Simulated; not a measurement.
## Site preference of Sn in place of Ge in Ge(110) slab, H on the bottom face, stepped (75 atoms)

Aim: make Sn in place of Ge at several sites of Ge(110) slab, H on the bottom face, stepped (75 atoms), relax each, and compare their energies.

Program: an electronic-structure code. Level of theory: Kohn-Sham DFT, r2SCAN, PAW (set soft_1), plane waves. Results are calculated unless marked as measured.

**1. Set-up**

The cell holds 75 atoms: 45 Ge and 30 H. Its edges and angles: a = 20.004 Å, b = 16.974 Å, c = 13.250 Å, α = 90.0°, β = 90.0°, γ = 90.0°. It derives from Ge (diamond-structure). Diamond-structure Ge (a = 5.658 Å), (110) slab of 2 atomic planes, 5 x 3 surface cells, H on the broken bonds of the bottom face, 10 Å of vacuum; the top repeat layer removed from part of the cell (two steps); displaced by a Gaussian of 0.02 Å. Regions: slab, 45 atoms (45 Ge); hydrogen, 30 atoms (30 H). Vacuum lies along c.

What the set-up can't give: The main run has no spin polarisation, so any moments at edges, vacancies or dangling bonds can't form in it. Only the Γ point is sampled, in a cell whose shortest periodic width is 17 Å. 60 of the 75 atoms are held fixed where they were built.

**2. Single point at the start**

A single point comes first, to see the forces before anything moves.

Input file input.yaml:

```yaml
crystal:
  lattice:
    - [20.00405, 0.0, 0.0]
    - [0.0, 16.974, 0.0]
    - [0.0, 0.0, 13.24964]
  atoms:
    - { symbol: Ge, position: [0.8989, 0.16697, 0.46977] }
    - { symbol: Ge, position: [0.99955, 0.08401, 0.4728] }
    - { symbol: Ge, position: [0.00016, 0.00081, 0.6254] }
    - { symbol: Ge, position: [0.10122, 0.16791, 0.47371] }
    - { symbol: Ge, position: [0.20073, 0.08437, 0.47342] }
    - { symbol: Ge, position: [0.20034, 0.00202, 0.62361] }
    - { symbol: Ge, position: [0.1003, 0.2507, 0.62118] }
    - { symbol: Ge, position: [0.89997, 0.50151, 0.47147] }
    - { symbol: Ge, position: [0.00107, 0.41862, 0.47121] }
    - { symbol: Ge, position: [0.99999, 0.33265, 0.62237] }
    - { symbol: Ge, position: [0.30002, 0.16706, 0.47066] }
    - { symbol: Ge, position: [0.39909, 0.08491, 0.47188] }
    - { symbol: Ge, position: [0.39911, 0.00107, 0.62171] }
    - { symbol: Ge, position: [0.30152, 0.25295, 0.62559] }
    - { symbol: Ge, position: [0.09919, 0.50156, 0.47149] }
    - { symbol: Ge, position: [0.19989, 0.41786, 0.47304] }
    - { symbol: Ge, position: [0.19915, 0.33455, 0.62242] }
    - { symbol: Ge, position: [0.10156, 0.5862, 0.62128] }
    - { symbol: Ge, position: [0.8997, 0.83266, 0.46902] }
    - { symbol: Ge, position: [0.00168, 0.75103, 0.47226] }
    - { symbol: Ge, position: [0.99801, 0.66639, 0.62465] }
    - { symbol: Ge, position: [0.50034, 0.16672, 0.46913] }
    - { symbol: Ge, position: [0.59761, 0.0816, 0.47284] }
    - { symbol: Ge, position: [0.30024, 0.49934, 0.46991] }
    - { symbol: Ge, position: [0.40018, 0.41773, 0.47237] }
    - { symbol: Ge, position: [0.39912, 0.33443, 0.62347] }
    - { symbol: Ge, position: [0.30176, 0.58375, 0.62163] }
    - { symbol: Ge, position: [0.09895, 0.83251, 0.47263] }
    - { symbol: Ge, position: [0.20026, 0.75204, 0.47297] }
    - { symbol: Ge, position: [0.19938, 0.66972, 0.62158] }
    - { symbol: Ge, position: [0.10002, 0.91672, 0.62148] }
    - { symbol: Ge, position: [0.69955, 0.16939, 0.47068] }
    - { symbol: Ge, position: [0.80089, 0.08233, 0.46954] }
    - { symbol: Ge, position: [0.50039, 0.49946, 0.47115] }
    - { symbol: Ge, position: [0.59797, 0.41666, 0.47149] }
    - { symbol: Ge, position: [0.2993, 0.83583, 0.47226] }
    - { symbol: Ge, position: [0.40036, 0.75082, 0.47453] }
    - { symbol: Ge, position: [0.39977, 0.66814, 0.62419] }
    - { symbol: Ge, position: [0.29931, 0.9181, 0.62308] }
    - { symbol: Ge, position: [0.6982, 0.5022, 0.47307] }
    - { symbol: Ge, position: [0.80013, 0.41709, 0.47013] }
    - { symbol: Ge, position: [0.49915, 0.83481, 0.47129] }
    - { symbol: Ge, position: [0.60104, 0.74988, 0.47265] }
    - { symbol: Ge, position: [0.70012, 0.83585, 0.47398] }
    - { symbol: Ge, position: [0.7985, 0.74977, 0.47115] }
    - { symbol: H, position: [0.89916, 0.21978, 0.37789] }
    - { symbol: H, position: [0.00019, 0.03225, 0.37895] }
    - { symbol: H, position: [0.10012, 0.21986, 0.37555] }
    - { symbol: H, position: [0.19946, 0.03299, 0.3785] }
    - { symbol: H, position: [0.89999, 0.5541, 0.37678] }
    - { symbol: H, position: [0.99926, 0.36433, 0.37922] }
    - { symbol: H, position: [0.30045, 0.21979, 0.3776] }
    - { symbol: H, position: [0.40097, 0.03226, 0.37713] }
    - { symbol: H, position: [0.10053, 0.55084, 0.37849] }
    - { symbol: H, position: [0.19906, 0.36364, 0.37751] }
    - { symbol: H, position: [0.89945, 0.88632, 0.37774] }
    - { symbol: H, position: [0.99991, 0.69748, 0.37666] }
    - { symbol: H, position: [0.49955, 0.21786, 0.37993] }
    - { symbol: H, position: [0.60094, 0.03227, 0.37958] }
    - { symbol: H, position: [0.29932, 0.55442, 0.37793] }
    - { symbol: H, position: [0.40002, 0.36592, 0.37527] }
    - { symbol: H, position: [0.10121, 0.88547, 0.37898] }
    - { symbol: H, position: [0.20082, 0.69938, 0.37845] }
    - { symbol: H, position: [0.69959, 0.21879, 0.37599] }
    - { symbol: H, position: [0.80027, 0.03165, 0.37839] }
    - { symbol: H, position: [0.49993, 0.55266, 0.37562] }
    - { symbol: H, position: [0.59974, 0.36661, 0.37764] }
    - { symbol: H, position: [0.30007, 0.88797, 0.37604] }
    - { symbol: H, position: [0.40039, 0.70194, 0.3772] }
    - { symbol: H, position: [0.70063, 0.55113, 0.37741] }
    - { symbol: H, position: [0.79924, 0.36719, 0.37503] }
    - { symbol: H, position: [0.50092, 0.88683, 0.37581] }
    - { symbol: H, position: [0.59898, 0.69941, 0.37751] }
    - { symbol: H, position: [0.70002, 0.88689, 0.37672] }
    - { symbol: H, position: [0.79885, 0.69953, 0.37418] }
kpoints:
  mp_grid: { grid: [1, 1, 1] }
hamiltonian:
  xc: r2scan
  pseudopotentials: { kind: paw, paw: { folder: soft_1 } }
scf:
  occupations: { method: gaussian, width: 0.05 }
output:
  forces: true
```

Started as:

```
dft run input.yaml --threads 16 --pin off --max-ram 31232MiB --backend cpu --events-out ev --progress --plain --runs-dir out
```

Numbers of over 12 decimals in the logs are rounded to 6 here.

Output:

```text
[...]
Pseudopotentials: kind: paw
Pseudopotential: Ge, paw, valence charge 14, recommended cutoff 500 eV (meta_gga), soft_1/Ge.paw
Pseudopotential: H, paw, valence charge 1, recommended cutoff 500 eV (meta_gga), soft_1/H.paw
[... 6 lines on functional and potentials left out ...]
Crystal: 75 atoms, lattice volume = 4498.899 Å³
Basis set: ecut = 500 eV, 114193 PW (Γ), exchange–correlation on 600×500×400 points (64 copies of the dense FFT grid, shifted against one another)
Bands: 405, of which v1, the nominal top of the filled ones, is band 330 counted from 1 (329 counted from 0)
Symmetry: 1 space group operations
Space group: P1 (ITA 1), of the structure as read, at distance tolerance 1.7e-4 Å
k-points: 1
[... 6 lines on functional and potentials left out ...]
Initial density: superposition of atomic densities (neutral atoms: chi_scale 0, normalization atom)
Initial wavefunctions: pseudopotential atomic-orbital guess
[...]
SCF iter   1: F=—  HF=-194061.957177 eV  |F-HF|=—  |Δ(HF+E_count)|=         —  Δρ=2.79e-2  dr2=3.62e1  dr2_τ=2.86e-1  ethr=3.10e-3  ⟨swp⟩=6.0  Hψ=1499  notcnv=0  defer=42
preconditioner: auto → LDOS  [metal: Δε(μ)=0.012 eV  Ē_g=8.768 eV  σ=0.050 eV  W_gap=0.14  n_scr=602 (ndim 8)  ℏωp=8.0 eV  f_vac=0.586  D(μ)=84.85/eV (n_scr^D=468)  β→1.0]
[...]
SCF iter  15: F=—  HF=-194055.829152 eV  |F-HF|=—  |Δ(HF+E_count)|=   1.25e-7  Δρ=1.07e-6  dr2=1.99e-7  dr2_τ=5.17e-10  ethr=7.61e-11  ⟨swp⟩=2.0  Hψ=449  notcnv=0  defer=63
SCF iter  16: F=-194055.829152 eV  HF=-194055.829152 eV  |F-HF|=6.32e-8  |Δ(HF+E_count)|=   5.69e-8  Δρ=5.40e-7  dr2=5.25e-8  dr2_τ=1.33e-10  ethr=1.52e-11  ⟨swp⟩=4.0  Hψ=1153  notcnv=0
SCF 1 converged in 16 iterations: F = -194055.829152 eV  dr2 = 5.25e-8
[...]
SCF converged after 16 iterations
Free energy (F): -194055.829152 eV
Harris-Foulkes:  -194055.829152 eV  (|F-HF|=6.32e-8)
Internal energy: -194055.720492 eV  (E = F + TS)
E sigma→0 (E₀):  -194055.774822 eV
Entropy (-TS):   -0.108660 eV (-1.449 meV/atom)
Fermi energy:    -2.046639 eV
--- Per-component energies (eV) ---
[...]
Σ components = -194055.829152   (vs F -194055.829152, Δ=0.00e0)
--- Forces (eV/Å), atoms counted from 1 ---
  atom   1  Ge     0.48823304    -0.11269743     0.90100763
  atom   2  Ge     0.31594564     0.11125825     0.25583999
  atom   3  Ge    -0.45490595    -0.30883926     0.37191085
  atom   4  Ge    -0.12672301    -0.36352673    -0.44859356
[...]
atom  75  H      0.03943286    -0.09438293    -0.27375157
  max |Σ_I F_I| component: 6.21e-5 eV/Å
```

It took 48 s on 16 threads of Arm Neoverse V2, shared host; peak memory 12 GiB.

The r.m.s. force at the start is 0.42 eV/Å.

**3. Relaxation**

The atoms are relaxed in the fixed cell, aiming at the force tolerance of the input.

Input file input.yaml:

```yaml
crystal:
  lattice:
    - [20.00405, 0.0, 0.0]
    - [0.0, 16.974, 0.0]
    - [0.0, 0.0, 13.24964]
  atoms:
    [... the 75 atom lines of step 2 ...]
kpoints:
  mp_grid: { grid: [1, 1, 1] }
hamiltonian:
  xc: r2scan
  pseudopotentials: { kind: paw, paw: { folder: soft_1 } }
scf:
  occupations: { method: gaussian, width: 0.05 }
output:
  forces: true
relax:
  f_tol: 0.05
  max_steps: 120
  constraints:
    - { sites: [0, 1, 3, 4, 7, 8, 10, 11, 14, 15, 18, 19, 21, 22, 23, 24, 27, 28, 31, 32, 33, 34, 35, 36, 39, 40, 41, 42, 43, 44, 45, 46, 47, 48, 49, 50, 51, 52, 53, 54, 55, 56, 57, 58, 59, 60, 61, 62, 63, 64, 65, 66, 67, 68, 69, 70, 71, 72, 73, 74], fix: xyz }
```

Output:

```text
[...]
Crystal: 75 atoms, lattice volume = 4498.899 Å³
Basis set: ecut = 500 eV, 114193 PW (Γ), exchange–correlation on 600×500×400 points (64 copies of the dense FFT grid, shifted against one another)
Bands: 405, of which v1, the nominal top of the filled ones, is band 330 counted from 1 (329 counted from 0)
Symmetry: 1 space group operations
[...]
k-points: 1
[...]
SCF iter   1: F=—  HF=-194061.957177 eV  |F-HF|=—  |Δ(HF+E_count)|=         —  Δρ=2.79e-2  dr2=3.62e1  dr2_τ=2.86e-1  ethr=3.10e-3  ⟨swp⟩=6.0  Hψ=1499  notcnv=0  defer=42
[...]
SCF iter  10: F=—  HF=-194055.829162 eV  |F-HF|=—  |Δ(HF+E_count)|=   2.04e-5  Δρ=3.37e-5  dr2=2.99e-4  dr2_τ=4.25e-7  ethr=1.18e-7  ⟨swp⟩=2.0  Hψ=673  notcnv=0  defer=63
SCF iter  11: F=-194055.829114 eV  HF=-194055.829141 eV  |F-HF|=2.76e-5  |Δ(HF+E_count)|=   2.06e-5  Δρ=1.61e-5  dr2=4.89e-5  dr2_τ=1.76e-7  ethr=9.47e-9  ⟨swp⟩=3.0  Hψ=1164  notcnv=0
SCF 1 converged in 11 iterations: F = -194055.829114 eV  dr2 = 4.89e-5
[...]
relax step   1: F+E_penalty+E_count = -194055.82911366 eV  Δ(F+E_penalty+E_count) = +0.000e0 eV  max|allowed force component| = 8.960e-1 eV/Å  Δτ_max = 0.0000 Å  (11 SCF iters, dr2 threshold 6.25e-5 eV, accepted)
[... from here on, the SCF cycles and remarks between the steps are left out ...]
relax step   2: F+E_penalty+E_count = -194057.69520421 eV  Δ(F+E_penalty+E_count) = -1.866e0 eV  max|allowed force component| = 1.192e0 eV/Å  Δτ_max = 0.1949 Å  (10 SCF iters, dr2 threshold 5.02e-5 eV, accepted)
relax step   3: F+E_penalty+E_count = -194059.97162799 eV  Δ(F+E_penalty+E_count) = -2.276e0 eV  max|allowed force component| = 1.166e0 eV/Å  Δτ_max = 0.1948 Å  (8 SCF iters, dr2 threshold 8.88e-5 eV, accepted)
relax step   4: F+E_penalty+E_count = -194061.68357035 eV  Δ(F+E_penalty+E_count) = -1.712e0 eV  max|allowed force component| = 7.970e-1 eV/Å  Δτ_max = 0.1932 Å  (7 SCF iters, dr2 threshold 1.00e-4 eV, accepted)
relax step   5: F+E_penalty+E_count = -194062.59911098 eV  Δ(F+E_penalty+E_count) = -9.155e-1 eV  max|allowed force component| = 5.368e-1 eV/Å  Δτ_max = 0.1953 Å  (7 SCF iters, dr2 threshold 1.00e-4 eV, accepted)
relax step   6: F+E_penalty+E_count = -194063.01491090 eV  Δ(F+E_penalty+E_count) = -4.158e-1 eV  max|allowed force component| = 3.478e-1 eV/Å  Δτ_max = 0.2000 Å  (8 SCF iters, dr2 threshold 1.00e-4 eV, accepted)
relax step   7: F+E_penalty+E_count = -194063.40498178 eV  Δ(F+E_penalty+E_count) = -3.901e-1 eV  max|allowed force component| = 2.953e-1 eV/Å  Δτ_max = 0.1918 Å  (8 SCF iters, dr2 threshold 5.08e-5 eV, accepted)
relax step   8: F+E_penalty+E_count = -194063.70017537 eV  Δ(F+E_penalty+E_count) = -2.952e-1 eV  max|allowed force component| = 1.802e-1 eV/Å  Δτ_max = 0.1951 Å  (8 SCF iters, dr2 threshold 3.66e-5 eV, accepted)
relax step   9: F+E_penalty+E_count = -194063.82813808 eV  Δ(F+E_penalty+E_count) = -1.280e-1 eV  max|allowed force component| = 1.078e-1 eV/Å  Δτ_max = 0.2000 Å  (8 SCF iters, dr2 threshold 1.21e-5 eV, accepted)
relax step  10: F+E_penalty+E_count = -194063.79073220 eV  Δ(F+E_penalty+E_count) = +3.741e-2 eV  max|allowed force component| = 3.059e-1 eV/Å  Δτ_max = 0.1058 Å  (8 SCF iters, dr2 threshold 4.15e-6 eV, rejected (line search))
relax step  11: F+E_penalty+E_count = -194063.84513096 eV  Δ(F+E_penalty+E_count) = -1.699e-2 eV  max|allowed force component| = 1.947e-2 eV/Å  Δτ_max = 0.0499 Å  (10 SCF iters, accepted)
[...]
SCF iter   2: F=-194063.845131 eV  HF=-194063.845131 eV  |F-HF|=1.02e-8  |Δ(HF+E_count)|=   7.42e-9  Δρ=2.63e-7  dr2=9.44e-9  dr2_τ=3.37e-11  ethr=3.61e-12  ⟨swp⟩=3.0  Hψ=896  notcnv=0
SCF 12 converged in 2 iterations: F = -194063.845131 eV  dr2 = 9.44e-9
SCF converged after 2 iterations
Free energy (F): -194063.845131 eV
[...]
Internal energy: -194063.807424 eV  (E = F + TS)
E sigma→0 (E₀):  -194063.826278 eV
Entropy (-TS):   -0.037707 eV (-0.503 meV/atom)
Fermi energy:    -1.935917 eV
[...]
Σ components = -194063.845131   (vs F -194063.845131, Δ=0.00e0)
--- Forces (eV/Å), atoms counted from 1 ---
  atom   1  Ge     1.08107279     0.21496246     0.73197927
  atom   2  Ge    -0.07652754    -0.55774269     0.26892724
  atom   3  Ge     0.00543973    -0.01946430    -0.01711154
  atom   4  Ge    -0.05435600     0.03445134    -0.26637932
[...]
atom  75  H      0.14878436    -0.08619281    -0.21327325
  max |Σ_I F_I| component: 1.22e-5 eV/Å
--- Relaxed structure (11 steps of the walk, 10 accepted, 0 SCFs on fresh bases) ---
  F+E_penalty+E_count = -194063.84513096 eV   max|allowed force component| = 1.947e-2 eV/Å
  atoms:
    - { symbol: Ge, position: [0.898900, 0.16697, 0.469770] }
    - { symbol: Ge, position: [0.99955, 0.08401, 0.4728] }
    - { symbol: Ge, position: [-0.033920, -0.038986, 0.581233] }
    - { symbol: Ge, position: [0.10122, 0.16791, 0.47371] }
[...]
- { symbol: H, position: [0.798850, 0.69953, 0.374180] }
```

It took 5.7 min on 16 threads; peak memory 12 GiB.

The relaxation converged after 11 steps, 8.02 eV below its start, with a largest force component of 0.019 eV/Å on the free atoms.

**4. Single point at the relaxed geometry**

The electronic structure is read at the final geometry, in a run of its own.

Input file input.yaml:

```yaml
crystal:
  lattice:
    - [20.00405, 0.0, 0.0]
    - [0.0, 16.974, 0.0]
    - [0.0, 0.0, 13.24964]
  atoms:
    - { symbol: Ge, position: [0.8989, 0.16697, 0.46977] }
    - { symbol: Ge, position: [0.99955, 0.08401, 0.4728] }
    - { symbol: Ge, position: [0.96608, 0.96101, 0.58123] }
    - { symbol: Ge, position: [0.10122, 0.16791, 0.47371] }
    - { symbol: Ge, position: [0.20073, 0.08437, 0.47342] }
    - { symbol: Ge, position: [0.19924, 0.01835, 0.64437] }
    [... 63 atom lines left out ...]
    - { symbol: H, position: [0.70063, 0.55113, 0.37741] }
    - { symbol: H, position: [0.79924, 0.36719, 0.37503] }
    - { symbol: H, position: [0.50092, 0.88683, 0.37581] }
    - { symbol: H, position: [0.59898, 0.69941, 0.37751] }
    - { symbol: H, position: [0.70002, 0.88689, 0.37672] }
    - { symbol: H, position: [0.79885, 0.69953, 0.37418] }
kpoints:
  mp_grid: { grid: [1, 1, 1] }
hamiltonian:
  xc: r2scan
  pseudopotentials: { kind: paw, paw: { folder: soft_1 } }
scf:
  occupations: { method: gaussian, width: 0.05 }
output:
  forces: true
  populations: true
  dos:
    method: { smearing: { sigma: 0.08 } }
    de: 0.1
    projected:
      site_lists:
        Ge: [Ge]
        H: [H]
        slab: [0, 1, 2, 3, 4, 5, 6, 7, 8, 9, 10, 11, 12, 13, 14, 15, 16, 17, 18, 19, 20, 21, 22, 23, 24, 25, 26, 27, 28, 29, 30, 31, 32, 33, 34, 35, 36, 37, 38, 39, 40, 41, 42, 43, 44]
        hydrogen: [45, 46, 47, 48, 49, 50, 51, 52, 53, 54, 55, 56, 57, 58, 59, 60, 61, 62, 63, 64, 65, 66, 67, 68, 69, 70, 71, 72, 73, 74]
  eigenvalues: true
  write_density: true
  write_potential: true
  volumetric_format: npy
```

Output:

```text
[...]
Crystal: 75 atoms, lattice volume = 4498.899 Å³
Basis set: ecut = 500 eV, 114193 PW (Γ), exchange–correlation on 600×500×400 points (64 copies of the dense FFT grid, shifted against one another)
Bands: 405, of which v1, the nominal top of the filled ones, is band 330 counted from 1 (329 counted from 0)
Symmetry: 1 space group operations
[...]
k-points: 1
[...]
SCF iter   1: F=—  HF=-194070.383075 eV  |F-HF|=—  |Δ(HF+E_count)|=         —  Δρ=2.76e-2  dr2=3.59e1  dr2_τ=2.87e-1  ethr=3.10e-3  ⟨swp⟩=6.0  Hψ=1509  notcnv=0  defer=37
[...]
SCF iter  13: F=-194063.845133 eV  HF=-194063.845133 eV  |F-HF|=7.50e-8  |Δ(HF+E_count)|=   7.02e-8  Δρ=6.87e-7  dr2=6.31e-8  dr2_τ=3.25e-10  ethr=1.52e-11  ⟨swp⟩=22.0  Hψ=4024  notcnv=0
SCF 1 converged in 13 iterations: F = -194063.845133 eV  dr2 = 6.31e-8
[...]
WARN: The output density's exchange-correlation potential varies sharply where the density is thin. Do not read a vacuum level from v_tot or v_xc, or from such a field of the output density. On a cell that repeats whose density bears no net charge and no dipole along the vacuum's axis use v_es (v_loc + v_h of the components); [...]
SCF converged after 13 iterations
Free energy (F): -194063.845133 eV
[...]
Internal energy: -194063.807420 eV  (E = F + TS)
E sigma→0 (E₀):  -194063.826276 eV
Entropy (-TS):   -0.037713 eV (-0.503 meV/atom)
Fermi energy:    -1.935906 eV
[...]
--- Forces (eV/Å), atoms counted from 1 ---
  atom   1  Ge     1.08105230     0.21494967     0.73199020
  atom   2  Ge    -0.07651298    -0.55786554     0.26895165
  atom   3  Ge     0.00506893    -0.01923151    -0.01714145
  atom   4  Ge    -0.05429582     0.03436549    -0.26640196
  atom   5  Ge    -0.11687575     0.07241972     0.38617623
  atom   6  Ge     0.00624608    -0.01586359     0.00697275
  atom   7  Ge    -0.00028516    -0.00337544    -0.00191037
  atom   8  Ge     1.04503722     0.55832989     0.46163587
  atom   9  Ge    -0.53369240    -0.80745280     0.17950689
  atom  10  Ge    -0.01021929     0.00068063    -0.00587252
  atom  11  Ge    -0.15890335    -0.01005477     0.37685470
  atom  12  Ge     0.45351384    -0.97082762    -0.01041837
  atom  13  Ge     0.01379573    -0.00602833    -0.01375461
  atom  14  Ge     0.00834409     0.00110961    -0.00165203
[...]
atom  74  H     -0.02054292    -0.01386932    -0.26502942
  atom  75  H      0.14879997    -0.08614430    -0.21329980
  max |Σ_I F_I| component: 6.91e-5 eV/Å
--- Band table (eV) ---
[...]
--- Löwdin populations: 75 sites ---
  site symbol       q [e]
     0     Ge     13.9303
     1     Ge     13.9482
     2     Ge     13.9474
[...]
74      H      0.9990
  spilling = 0.004169 (of n_electrons = 660.000000)
```

It took 56 s on 16 threads; peak memory 12 GiB.

The program notes that the exchange-correlation potential is rough where the density is thin.

The longest force on a free atom is 0.026 eV/Å; the force values below include the held atoms.

Numbers from this run:

- free energy: -194063.8451 eV
- free energy per atom: -2587.5179 eV/atom
- SCF cycles: 13
- r.m.s. force component: 0.4383 eV/Å
- longest force: 1.776 eV/Å
- Fermi energy: -1.936 eV
- levels partly filled by over 2 per cent: 4
- potential in mid-vacuum, over the Fermi level: 4.967 eV
- potential 4.5 Å over the upper face: 4.964 eV
- potential 4.5 Å under the lower face: 4.97 eV
- spilling of the projection: 0.004169

(Part 1 of 2 ends here.)

[Logs are printed without paths, hosts, clocks, repeated set-up lines and the standing remarks that a program may print on its own settings, such as how far it seeks lower states.]

[Hosts, paths, dates, database ids (printed as entryN), source tags and the programs' standing remarks are cut or masked in the printed files.]
